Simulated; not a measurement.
# Calculated records

Some values are withheld and marked by numbers in brackets.

```cif
data_nbznau
_symmetry_space_group_name_H-M 'P-6m2'
_symmetry_Int_Tables_number 187
_cell_length_a 4.4841
_cell_length_b 4.4841
_cell_length_c 2.8646
_cell_angle_alpha 90.000
_cell_angle_beta 90.000
_cell_angle_gamma 120.000
_cell_volume 49.88
loop_
_atom_site_label
_atom_site_type_symbol
_atom_site_symmetry_multiplicity
_atom_site_Wyckoff_symbol
_atom_site_fract_x
_atom_site_fract_y
_atom_site_fract_z
_atom_site_occupancy
Nb1 Nb 1 a 0.00000 0.00000 0.00000 1
Zn1 Zn 1 d 0.33333 0.66667 0.50000 1
Au1 Au 1 f 0.66667 0.33333 0.50000 1
_calc_subject 'Phonon-limited resistivity of NbZnAu in the AlB2 type'
_calc_method 'DFT PBE, scalar-relativistic, plane waves, PAW; PAW set soft_1'
_calc_program 'unnamed code'
_calc_settings_of_one_run 'cutoff 420 eV, 9×9×9 k-mesh, Methfessel-Paxton occupations, smearing width 0.2 eV, 12×12×16 scattering mesh, 3×3×3 q-mesh, PAW set soft 1'
_calc_cost '9 runs, 33 min in all on 4 threads of Intel Xeon Platinum 8488C (Sapphire Rapids), shared host (the runs of this entry)'
_calc_notes 'The structure was built from a prototype and need not be the compound’s stable phase. The program’s warnings: eigensolver not converged and phonon interpolation lacks quadrupole term. The resistivity is not converged: the component that moves most changes by 28 % between the two finest meshes at 300 K. No spin–orbit coupling, which matters for Au. The structure is a hand-built model. At 800 K the mean free path from ρℓ/ρ falls to about 0.63 nm in the direction where it is shortest, a few atomic spacings, where real metals begin to saturate below the Boltzmann values. In the run quoted no mode is imaginary at the wavevectors of the 3×3×3 mesh; wavevectors off that mesh are interpolated. Only scattering by harmonic phonons counts; impurities, grain boundaries and thermal expansion are left out. The structure was built by hand as an ordered model, and its stability against other phases was not tested.'
_calc_run 'PBE, q 3×3×3, k 9×9×9, scattering 12×12×16'
_calc_coupling_constant_lambda '0.947'
_calc_log_mean_phonon_energy_omega_log '12.7 meV'
_calc_states_at_the_fermi_level '1.95 states/eV/spin/cell'
_calc_resistivity_at_300_k '[1]'
_calc_drude_plasma_energy '2.89, 2.89, 7.81 eV (xx, yy, zz)'
_calc_resistivity_times_mean_free_path '23.2, 23.2, 3.81 × 10⁻¹⁶ Ω m² (xx, yy, zz)'
_calc_hall_coefficient_at_300_k '-28, -28, -44 (field along x, y, z) × 10⁻¹¹ m³/C'
_calc_change_between_its_two_finest_scattering_meshes 'λ 40 %, resistivity at 300 K 28 %'
_calc_time_of_that_run '22 min'
```

Q: Give the missing entries.

[1] resistivity at 300 K (NbZnAu in the AlB2 type): 101, 101, 23.0 μΩ cm (xx, yy, zz). The high-temperature form ρ = 2π k_B T λ_tr/(ħ ε₀ ω_p²) gives 142 μΩ cm along x at 300 K, against 101 from the Boltzmann equation; with λ this far from converged in the mesh, the gap between them says little.

[Logs are printed without paths, hosts, clocks, repeated set-up lines and the standing remarks that a program may print on its own settings, such as how far it seeks lower states.]

[Hosts, paths, dates, database ids (printed as entryN), source tags and the programs' standing remarks are cut or masked in the printed files.]
